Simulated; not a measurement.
# One crystal, many levels of theory: WSTe/WSTe (multilayer of trigonal-prismatic sheets)

What gap does each level of theory give for WSTe/WSTe (multilayer of trigonal-prismatic sheets), and in what time?

Method: density functionals, hybrids and G0W0, plane waves, PAW.

## Step 1: The starting structure

The cell holds 6 atoms: 2 W, 2 S and 2 Te. Its edges and angles: a = 3.325 Å, b = 3.325 Å, c = 43.000 Å, α = 90.0°, β = 90.0°, γ = 120.0°. Regions: layer 1 (WSTe), 3 atoms (1 W, 1 S and 1 Te); layer 2 (WSTe), 3 atoms (1 W, 1 S and 1 Te). Vacuum lies along c.

The structure was relaxed with PBE-D3(BJ). At the settings of the band run the largest force is still 0.16 eV/Å. The runs that relaxed it are not among those shown. Spin-orbit coupling is left out unless a step names it. The Coulomb interaction is cut off across the vacuum.

The logs state that the PAW files were generated under PBE.

## Step 2: PBE on the 6×6×1 mesh

Levels along a band path and on the mesh show where this functional puts the band edges.

This step: DFT, PBE, plane waves, PAW; PAW set soft_1.

Contents of input.yaml:

```yaml
crystal:
  lattice:
    - [3.325074579, 0.0, 0.0]
    - [-1.6625372895, 2.8795990548, 0.0]
    - [0.0, 0.0, 43.0]
  atoms:
    - { symbol: W, position: [0.3333333333, 0.6666666667, 0.429670881] }
    - { symbol: S, position: [0.6666666667, 0.3333333333, 0.4642884591] }
    - { symbol: Te, position: [0.6666666667, 0.3333333333, 0.3850485606] }
    - { symbol: W, position: [0.6666666667, 0.3333333333, 0.5803298186] }
    - { symbol: S, position: [0.3333333333, 0.6666666667, 0.6149514394] }
    - { symbol: Te, position: [0.3333333333, 0.6666666667, 0.535655175] }
  periodic: [true, true, false]
kpoints:
  mp_grid: { grid: [6, 6, 1] }
  band_path:
    path:
      - [0, 0, 0]
      - [0.5, 0, 0]
      - [0.3333333333333, 0.3333333333333, 0]
      - [0, 0, 0]
    npoints: 10
hamiltonian:
  xc: pbe
  pseudopotentials: { kind: paw, paw: { folder: soft_1 } }
scf:
  occupations: { method: fermi_dirac, width: 0.02 }
  n_extra_bands: 6
output:
  eigenvalues: true
  forces: true
  stress: true
  write_density: true
  write_potential: true
  elf: true
  volumetric_format: npy
```

The run is started by

```bash
$ dft run input.yaml --threads 4 --pin off --max-ram 17510MiB --backend cpu --events-out ev --progress --plain --runs-dir out
```

Numbers of over 12 decimals in the logs are rounded to 6 here.

What it wrote:

```text
scf.n_extra_bands = 6 over 36 filled bands (N_el = 72.0): the run solves 42 bands
Engine: dft, aarch64-unknown-linux-gnu
Pseudopotentials: kind: paw
Pseudopotential: W, paw, valence charge 14, recommended cutoff 420 eV (normal), soft_1/W.paw
Pseudopotential: S, paw, valence charge 6, recommended cutoff 420 eV (normal), soft_1/S.paw
Pseudopotential: Te, paw, valence charge 16, recommended cutoff 420 eV (normal), soft_1/Te.paw
Functional definition: PBE
  parameter kappa = 0.804
  parameter beta = 0.066725
  exchange = pbe_x(kappa = kappa, mu = beta*pi^2/3)
  correlation = pbe_c(beta = beta)
Crystal: 6 atoms, lattice volume = 411.720 Å³
Basis set: ecut = 420 eV, 8171 PW (Γ), exchange–correlation on 48×48×576 points (8 copies of the dense FFT grid, shifted against one another)
Bands: 42, of which v1, the nominal top of the filled ones, is band 36 counted from 1 (35 counted from 0)
Symmetry: 6 space group operations
Space group: P3m1 (ITA 156), of the structure as read, at distance tolerance 7.4e-5 Å
k-points: 7 of 36 (time reversal used)
Non-local potential: W, projectors of the file, l = 0: 3, l = 1: 2, l = 2: 2, l = 3: 1
Non-local potential: S, projectors of the file, l = 0: 2, l = 1: 2, l = 2: 1
Non-local potential: Te, projectors of the file, l = 0: 2, l = 1: 2, l = 2: 2, l = 3: 1
PAW form: soft (Blöchl's): semilocal exchange-correlation on the pseudo side does not see the compensation charge
PAW one-centre angular grid: W, 590 points (default); XC on 64 Gauss nodes
PAW one-centre angular grid: S, 110 points (default); XC on 64 Gauss nodes
PAW one-centre angular grid: Te, 590 points (default); XC on 64 Gauss nodes
Initial density: superposition of atomic densities (neutral atoms: chi_scale 0, normalization atom)
Initial wavefunctions: pseudopotential atomic-orbital guess
Functional: x = pbe(κ = 0.804, μ = 0.219515), c = pbe(β = 0.066725)
SCF iter   1: F=—  HF=-36539.207332 eV  |F-HF|=—  |Δ(HF+E_count)|=         —  Δρ=2.03e-2  dr2=7.35e0  ethr=3.10e-3  ⟨swp⟩=15.0  Hψ=1982  notcnv=0
preconditioner: auto → Resta (q_TF=auto, 2.040 Å⁻¹)  ε∞=3.0  [insulator: Δε(μ)=1.025 eV  Ē_g=7.759 eV  σ=0.020 eV  W_gap=1.00  n_scr=26 (ndim 8)  ℏωp=11.0 eV  f_vac=0.679  D(μ)=0.00/eV (n_scr^D=0)  ε∞_Penn≈3.0  vacuum switching on, ρ_ref=4.4e-3 e/Å³]
SCF iter   2: F=—  HF=-36542.391291 eV  |F-HF|=—  |Δ(HF+E_count)|=    3.18e0  Δρ=3.82e-2  dr2=4.58e2  ethr=3.10e-3  ⟨swp⟩=6.4  Hψ=786  notcnv=0  defer=11  recentre
preconditioner: auto → LDOS  [insulator: Δε(μ)=0.129 eV  Ē_g=7.326 eV  σ=0.020 eV  W_gap=0.92  n_scr=26 (ndim 8)  ℏωp=11.0 eV  f_vac=0.679  D(μ)=1.25/eV (n_scr^D=10)  ε∞_Penn≈3.2  β→1.0]
SCF iter   3: F=—  HF=-36538.926958 eV  |F-HF|=—  |Δ(HF+E_count)|=    3.46e0  Δρ=1.76e-2  dr2=5.64e0  ethr=3.10e-3  ⟨swp⟩=5.6  Hψ=680  notcnv=0  defer=7
SCF iter   4: F=—  HF=-36538.577929 eV  |F-HF|=—  |Δ(HF+E_count)|=   3.49e-1  Δρ=1.27e-2  dr2=2.77e0  ethr=3.10e-3  ⟨swp⟩=2.6  Hψ=454  notcnv=0  defer=11
SCF iter   5: F=—  HF=-36538.269989 eV  |F-HF|=—  |Δ(HF+E_count)|=   3.08e-1  Δρ=3.98e-3  dr2=7.93e-1  ethr=3.10e-3  ⟨swp⟩=3.4  Hψ=531  notcnv=0  defer=13
SCF iter   6: F=—  HF=-36538.257248 eV  |F-HF|=—  |Δ(HF+E_count)|=   1.27e-2  Δρ=2.71e-3  dr2=4.50e-1  ethr=1.10e-3  ⟨swp⟩=3.9  Hψ=532  notcnv=0  defer=12
SCF iter   7: F=—  HF=-36538.236067 eV  |F-HF|=—  |Δ(HF+E_count)|=   2.12e-2  Δρ=1.64e-3  dr2=1.38e-1  ethr=6.25e-4  ⟨swp⟩=3.6  Hψ=434  notcnv=0  defer=12
SCF iter   8: F=—  HF=-36538.226173 eV  |F-HF|=—  |Δ(HF+E_count)|=   9.89e-3  Δρ=8.58e-4  dr2=9.96e-2  ethr=1.92e-4  ⟨swp⟩=4.3  Hψ=472  notcnv=0  defer=10
SCF iter   9: F=—  HF=-36538.221641 eV  |F-HF|=—  |Δ(HF+E_count)|=   4.53e-3  Δρ=5.64e-4  dr2=5.20e-2  ethr=1.38e-4  ⟨swp⟩=3.1  Hψ=350  notcnv=0  defer=9
SCF iter  10: F=—  HF=-36538.221937 eV  |F-HF|=—  |Δ(HF+E_count)|=   2.95e-4  Δρ=1.35e-3  dr2=2.26e-2  ethr=7.23e-5  ⟨swp⟩=6.1  Hψ=658  notcnv=0  defer=9
SCF iter  11: F=—  HF=-36538.217055 eV  |F-HF|=—  |Δ(HF+E_count)|=   4.88e-3  Δρ=3.95e-4  dr2=5.18e-3  ethr=3.14e-5  ⟨swp⟩=4.1  Hψ=514  notcnv=0  defer=8
SCF iter  12: F=—  HF=-36538.216451 eV  |F-HF|=—  |Δ(HF+E_count)|=   6.04e-4  Δρ=1.38e-4  dr2=2.60e-4  ethr=7.19e-6  ⟨swp⟩=3.0  Hψ=526  notcnv=0  defer=8
SCF iter  13: F=—  HF=-36538.216487 eV  |F-HF|=—  |Δ(HF+E_count)|=   3.58e-5  Δρ=4.90e-5  dr2=7.81e-5  ethr=3.61e-7  ⟨swp⟩=3.6  Hψ=617  notcnv=0  defer=8
SCF iter  14: F=—  HF=-36538.216463 eV  |F-HF|=—  |Δ(HF+E_count)|=   2.37e-5  Δρ=2.00e-5  dr2=4.05e-6  ethr=1.08e-7  ⟨swp⟩=3.1  Hψ=502  notcnv=0  defer=8
SCF iter  15: F=—  HF=-36538.216464 eV  |F-HF|=—  |Δ(HF+E_count)|=   3.80e-7  Δρ=8.74e-6  dr2=1.09e-6  ethr=5.62e-9  ⟨swp⟩=3.6  Hψ=639  notcnv=0  defer=8
SCF iter  16: F=—  HF=-36538.216464 eV  |F-HF|=—  |Δ(HF+E_count)|=   1.13e-7  Δρ=2.59e-6  dr2=1.24e-7  ethr=1.51e-9  ⟨swp⟩=3.1  Hψ=504  notcnv=0  defer=8
SCF iter  17: F=-36538.216464 eV  HF=-36538.216464 eV  |F-HF|=1.96e-10  |Δ(HF+E_count)|=   6.63e-9  Δρ=1.39e-6  dr2=9.92e-9  ethr=1.39e-10  ⟨swp⟩=31.6  Hψ=3497  notcnv=0
SCF 1 converged in 17 iterations: F = -36538.216464 eV  dr2 = 9.92e-9
[...]
NSCF: frozen V_eff on 31 k-points
WARN: The output density's exchange-correlation potential varies sharply where the density is thin. Do not read a vacuum level from v_tot or v_xc, or from such a field of the output density. On a cell that repeats whose density bears no net charge and no dipole along the vacuum's axis use v_es (v_loc + v_h of the components); under efield.dipole_correction with no amplitude use v_es + v_field, which holds any externa [...]
SCF converged after 17 iterations
Free energy (F): -36538.216464 eV
Harris-Foulkes:  -36538.216464 eV  (|F-HF|=1.96e-10)
Internal energy: -36538.216086 eV  (E = F + TS)
E sigma→0 (E₀):  -36538.216275 eV
Entropy (-TS):   -0.000378 eV (-0.063 meV/atom)
Fermi energy:    -4.347977 eV
--- Per-component energies (eV) ---
  E_band       = -2037.892965
  E_kinetic    = 1403.215759
  E_local      = -333678.381967  (includes V_loc(G=0)·N_el)
  E_nonlocal   = 152.166978
  E_hartree    = 166028.361305
  E_xc         = -958.815483
  E_vxc        = -833.199691  (∫ρ·V_xc dr)
  E_paw        = -27716.790431  (= ΣΔE_a)
  E_vpaw       = -1138.415001  (= ΣTr[D̂ρ^β])
  E_aug_tail   = 0.000470  (compensation charges beyond the density's cutoff)
  E_ewald      = 158232.027283
  E_smearing   = -0.000378  (= −TS)
  E_closure    = -0.000000  (closes the sum)
  Σ components = -36538.216464   (vs F -36538.216464, Δ=0.00e0)
--- Forces (eV/Å), atoms counted from 1 ---
  atom   1  W      0.00000000    -0.00000000    -0.07232913
  atom   2  S      0.00000000     0.00000000    -0.00357857
  atom   3  Te    -0.00000000     0.00000000    -0.15577029
  atom   4  W     -0.00000000     0.00000000     0.09058356
  atom   5  S     -0.00000000     0.00000000     0.11034357
  atom   6  Te     0.00000000    -0.00000000     0.03078865
  max |Σ_I F_I| component: 3.78e-5 eV/Å
--- 2D stress c σ (N/m, compression-positive) ---
        4.385747       0.000000       0.000000
       -0.000000       4.385747       0.000000
        0.000000       0.000000       0.000000
  P = ½ c Tr σ = 4.3857 N/m
--- Band table (eV; the first three rows and the last of 7) ---
  k-point 0: bands = [... 32 lower, -5.2866, -5.2866, -5.1872, -4.4164, -2.9026 (-2.9026°), -2.9026 (-2.9026°), -2.0026 (-2.0041°), -1.7903, ... 2 higher]
  k-point 1: bands = [... 32 lower, -6.1032, -5.6474, -5.5430, -4.7348, -3.4893, -2.9117, -2.8078, -2.2194 (-2.2194°), ... 2 higher]
  k-point 2: bands = [... 32 lower, -6.4883, -6.4346, -5.5183, -5.3213, -3.9875, -3.3868, -2.8214, -2.2208, ... 2 higher]
  k-point 6: bands = [... 32 lower, -7.6660, -6.6612, -5.8800, -4.7452, -4.1888, -3.2458, -3.0245, -2.2650, ... 2 higher]
  ° read free of the cell's end (the report's vacuum.weakly_bound_levels)
```

Wall time 11 s (4 threads of Arm Neoverse V2, shared host); peak memory 0.9 GiB.

The column dr2 measures how far the density is from self-consistency, as an energy; F and HF (Harris–Foulkes) agree once it is small.

This step gave:

```
filled bands                    : 36
gap                             : 0.1312 eV
valence top at                  : Γ
conduction bottom at            : k = (0.200, 0.200, 0.000)
least direct gap                : 0.5564 eV
cell height                     : 43 Å
thickness between outer atoms   : 9.886 Å
ionisation potential (top face) : 5.703 eV
electron affinity (top face)    : 5.571 eV
```

Over mesh and path the gap is 0.131 eV, from k = Γ to k = (0.200, 0.200, 0.000). The least direct gap found is 0.556 eV, at k = (0.333, 0.333, 0.000). The program's warnings for this run: xc potential rough in thin density.

## Step 3: PBE+SOC on the 6×6×1 mesh

This run has two-component orbitals with spin-orbit coupling.

This step: DFT, PBE with spin-orbit coupling, plane waves, PAW; PAW set soft_1.

input.yaml: that of step 2 with these lines changed.

```diff
@@ -17,13 +17,16 @@
     path:
-      - [0, 0, 0]
-      - [0.5, 0, 0]
-      - [0.3333333333333, 0.3333333333333, 0]
-      - [0, 0, 0]
-    npoints: 10
+      - [0.0, 0.0, 0.0]
+      - [0.5, 0.0, 0.0]
+      - [0.3333333333, 0.3333333333, 0.0]
+      - [0.2, 0.2, 0.0]
+    npoints: 1
 hamiltonian:
   xc: pbe
-  pseudopotentials: { kind: paw, paw: { folder: soft_1 } }
+  pseudopotentials: { kind: paw_fr, paw: { folder: soft_1 } }
 scf:
   occupations: { method: fermi_dirac, width: 0.02 }
-  n_extra_bands: 6
+  n_extra_bands: 12
+magnetization:
+  noncollinear: true
+  spin_orbit: true
 output:
@@ -32,5 +35 @@
   stress: true
-  write_density: true
-  write_potential: true
-  elf: true
-  volumetric_format: npy
```

What it wrote:

```text
[...]
non-collinear run that drives no moment, with spin-orbit: no starting moment large enough to seed its density (crystal.atoms[].spin), no starting occupations that ask for one, no magnetisation constraint and no magnetic field, so the semilocal B_xc is pinned to zero
Crystal: 6 atoms, lattice volume = 411.720 Å³
Basis set: ecut = 420 eV, 8171 PW (Γ), exchange–correlation on 48×48×576 points (8 copies of the dense FFT grid, shifted against one another)
Bands: 84, of which v1, the nominal top of the filled ones, is band 72 counted from 1 (71 counted from 0)
Symmetry: 6 space group operations + 6 with time reversal
[...]
k-points: 7 of 36 (time reversal used)
Projection manifold: j_resolved (fully-relativistic pseudo-atomic orbitals)
[...]
atom   4  W     -0.00000000     0.00000000     0.11920884
  atom   5  S     -0.00000000     0.00000000     0.11209393
  atom   6  Te     0.00000000    -0.00000000    -0.00312856
  max |Σ_I F_I| component: 1.36e-5 eV/Å
--- 2D stress c σ (N/m, compression-positive) ---
        4.413988       0.000000       0.000000
        0.000000       4.413988       0.000000
        0.000000       0.000000       0.000000
  P = ½ c Tr σ = 4.4140 N/m
--- Band table (eV; the first three rows and the last of 7) ---
  k-point 0: bands = [... 68 lower, -5.1455, -5.1455, -4.3793, -4.3793, -2.8892 (-2.8892°), -2.8892 (-2.8892°), -2.8475 (-2.8475°), -2.8475 (-2.8475°), ... 8 higher]
  k-point 1: bands = [... 68 lower, -5.5231, -5.4217, -4.7763, -4.6958, -3.5311, -3.4209, -2.9720, -2.9312, ... 8 higher]
  k-point 2: bands = [... 68 lower, -5.6119, -5.5484, -5.2996, -5.2429, -4.0877, -3.7955, -3.3680, -3.3438, ... 8 higher]
  k-point 6: bands = [... 68 lower, -6.0367, -5.6319, -4.9478, -4.5608, -4.1987, -4.1603, -3.2107, -3.1925, ... 8 higher]
  ° read free of the cell's end (the report's vacuum.weakly_bound_levels)
[key lines of the parts left out:]
SCF converged after 14 iterations
Magnetization: |M| = 0.0000 μB,  M = (+0.0000, +0.0000, +0.0000) μB
Free energy (F): -36592.883036 eV
Fermi energy:    -4.333646 eV
```

Run time: 44 s. Hardware: 4 threads; peak memory 2.6 GiB.

This step gave:

```yaml
gap: 0.05372 eV
valence_top_at: Γ
conduction_bottom_at: k = (0.200, 0.200, 0.000)
least_direct_gap: 0.3622 eV
cell_height: 43 Å
thickness_between_outer_atoms: 9.886 Å
ionisation_potential_top_face: 5.636 eV
electron_affinity_top_face: 5.583 eV
```

Over mesh and listed points the gap is 0.054 eV, from k = Γ to k = (0.200, 0.200, 0.000). The least direct gap found is 0.362 eV, at k = (0.333, 0.333, 0.000). A gap this narrow can be one between bands that have crossed; their order was not checked. It is no wider than five times the smearing of 0.02 eV. PBE+SOC against PBE: 0.054 − 0.131 = −0.077 eV, with the same mesh, set of files (read in its fully relativistic form for the spin-orbit run) and cutoff, and both edges at the same k points. The spin-orbit run sees mesh and listed points alone, so its gap is an upper bound: the coupling can move an edge off these points, the more so as this crystal has no centre of inversion, and the change over the zone, its sign included where it is small, is not known. The order of the bands was not checked, so with a gap cut this far they may have crossed.

## Step 4: HSE06 on the 6×6×1 mesh

HSE06 mixes in a quarter of exact exchange at short range.

This step: DFT, HSE06, plane waves, PAW; PAW set soft_1.

input.yaml: that of step 3 with these lines changed.

```diff
@@ -23,13 +23,8 @@
 hamiltonian:
-  xc: pbe
-  pseudopotentials: { kind: paw_fr, paw: { folder: soft_1 } }
+  xc: hse06
+  pseudopotentials: { kind: paw, paw: { folder: soft_1 } }
 scf:
-  occupations: { method: fermi_dirac, width: 0.02 }
-  n_extra_bands: 12
-magnetization:
-  noncollinear: true
-  spin_orbit: true
+  occupations: { method: fixed }
+  n_extra_bands: 6
 output:
   eigenvalues: true
-  forces: true
-  stress: true
```

What it wrote:

```text
[...]
davidson cushion auto → on  (no smearing: the cushion is to keep the highest requested band from converging to the state above it; pin scf.eigensolver.cushion to override)
Crystal: 6 atoms, lattice volume = 411.720 Å³
Basis set: ecut = 420 eV, 8171 PW (Γ)
Bands: 42, of which v1, the nominal top of the filled ones, is band 36 counted from 1 (35 counted from 0)
Symmetry: 6 space group operations
[...]
k-points: 7 of 36 (time reversal used)
[...]
k-point 0: bands = [... 32 lower, -5.6697, -5.6697, -5.6335, -4.6892, -2.7125, -2.7125, -1.9891, -1.5952, ... 2 higher]
  k-point 1: bands = [... 32 lower, -6.6078, -6.1354, -5.9617, -5.0797, -3.4095, -2.7715, -2.5942, -1.9364, ... 2 higher]
  k-point 2: bands = [... 32 lower, -7.1196, -7.0239, -5.9623, -5.7439, -3.9352, -3.2895, -2.5757, -1.9194, ... 2 higher]
  k-point 6: bands = [... 32 lower, -8.4257, -7.2809, -6.3531, -5.0100, -4.1829, -3.1284, -2.8070, -2.0219, ... 2 higher]
  the weakly bound empty levels are not read free of the cell's end (exact_exchange)
[key lines of the parts left out:]
Free energy (F): -36549.922854 eV
Fermi energy:    -4.689164 eV
```

It took 2.6 min on 4 threads; peak memory 7 GiB.

This step gave:

* gap: 0.4014 eV
* valence top at: Γ
* conduction bottom at: k = (0.200, 0.200, 0.000)
* least direct gap: 0.8271 eV
* ionisation potential (top face): 6.130 eV
* electron affinity (top face): 5.729 eV
* exact-exchange fraction: 0.25

Over mesh and listed points the gap is 0.401 eV, from k = Γ to k = (0.200, 0.200, 0.000). The least direct gap found is 0.827 eV, at k = (0.333, 0.333, 0.000). On the 6×6×1 mesh alone the same run gives 0.452 eV, so that mesh misses an edge of HSE06: 0.452 − 0.401 = +0.051 eV. HSE06 against PBE: 0.401 − 0.131 = +0.270 eV. The runs also differ in occupations, so how much of this comes from the functional alone is not known. The program's warnings for this run: metallic iterate.

## Step 5: G0W0@PBE, 6×6×1 mesh, 489 empty bands, screening to 65 eV, PAW set soft_1 files

G0W0 replaces the xc potential by a self-energy built once from the orbitals of the start. Levels are corrected in the window of bands that the input names, at points of the mesh.

This step: G0W0 on PBE, plane waves, PAW; PAW set soft_1.

input.yaml: that of step 4 with these lines changed.

```diff
@@ -15,11 +15,4 @@
   mp_grid: { grid: [6, 6, 1] }
-  band_path:
-    path:
-      - [0.0, 0.0, 0.0]
-      - [0.5, 0.0, 0.0]
-      - [0.3333333333, 0.3333333333, 0.0]
-      - [0.2, 0.2, 0.0]
-    npoints: 1
 hamiltonian:
-  xc: hse06
+  xc: pbe
   pseudopotentials: { kind: paw, paw: { folder: soft_1 } }
@@ -27,4 +20,8 @@
   occupations: { method: fixed }
-  n_extra_bands: 6
-output:
-  eigenvalues: true
+  convergence: { dr2_threshold: 1.0e-10 }
+gw:
+  n_empty_bands: 489
+  ecut_chi: 65.0
+  qp_bands: [v2, c2]
+  qp_kpoints: band_edges
+  screening: { model: contour_deformation }
```

What it wrote:

```text
[...]
Crystal: 6 atoms, lattice volume = 411.720 Å³
Basis set: ecut = 420 eV, 8171 PW (Γ)
Bands: 44, of which v1, the nominal top of the filled ones, is band 36 counted from 1 (35 counted from 0)
Symmetry: 6 space group operations
[...]
k-points: 7 of 36 (time reversal used)
[...]
1    38     -2.9217   -13.9462    -3.7607   -18.2074  0.7229    -2.4125    -2.4212  root
[...]
6    35     -5.8909   -17.7871     0.5784   -17.1685  0.7340    -5.9312    -5.9312  root
     6    36     -4.7368   -17.5940     0.5162   -17.0488  0.7355    -4.7659    -4.7658  root
     6    37     -4.1996   -15.2918    -3.6052   -19.4043  0.7279    -3.6859    -3.6924  root
     6    38     -3.2547   -13.1059    -3.7381   -17.2888  0.7372    -2.8037    -2.8099  root
[key lines of the parts left out:]
SCF converged after 19 iterations
Free energy (F): -36538.216396 eV
Fermi energy:    -4.407034 eV
```

Wall time 9 min (4 threads); peak memory 5.6 GiB.

This step gave:

```
bands summed                                    : 525
plane waves in the screening matrix             : 489
G0W0 gap over the corrected points              : 0.6198 eV
k of the valence top                            : 0, 0, 0
k of the conduction bottom                      : 0.1667, 0.1667, 0
starting gap on the mesh                        : 0.1542 eV
Z at the valence top                            : 0.7282
Z at the conduction bottom                      : 0.7439
least direct G0W0 gap over the corrected points : 1.073 eV
```

Over all 7 irreducible mesh points the G0W0 gap is 0.620 eV, from k = Γ to k = (0.167, 0.167, 0.000). The PBE gap of this run on the mesh is 0.154 eV. The two states that bound the G0W0 gap lie that far apart at the start, so the correction of the gap is 0.620 − 0.154 = +0.466 eV. The program's warnings for this run: metallic iterate.

[end of part 1 of 2]

[Paths, hosts, dates, memory and timing lines, banners, echoed tables and standing remarks are left out of the program output.]

[Logs are printed without paths, hosts, clocks, repeated set-up lines and the standing remarks that a program may print on its own settings, such as how far it seeks lower states.]

[Runs of the session that timed out or met a known fault of the program may be left out.]

[Cells called generated may have been cut or substituted from an entry of the Crystallography Open Database or the Materials Project.]

[Hosts, paths, dates, database ids (printed as entryN), source tags and the programs' standing remarks are cut or masked in the printed files.]
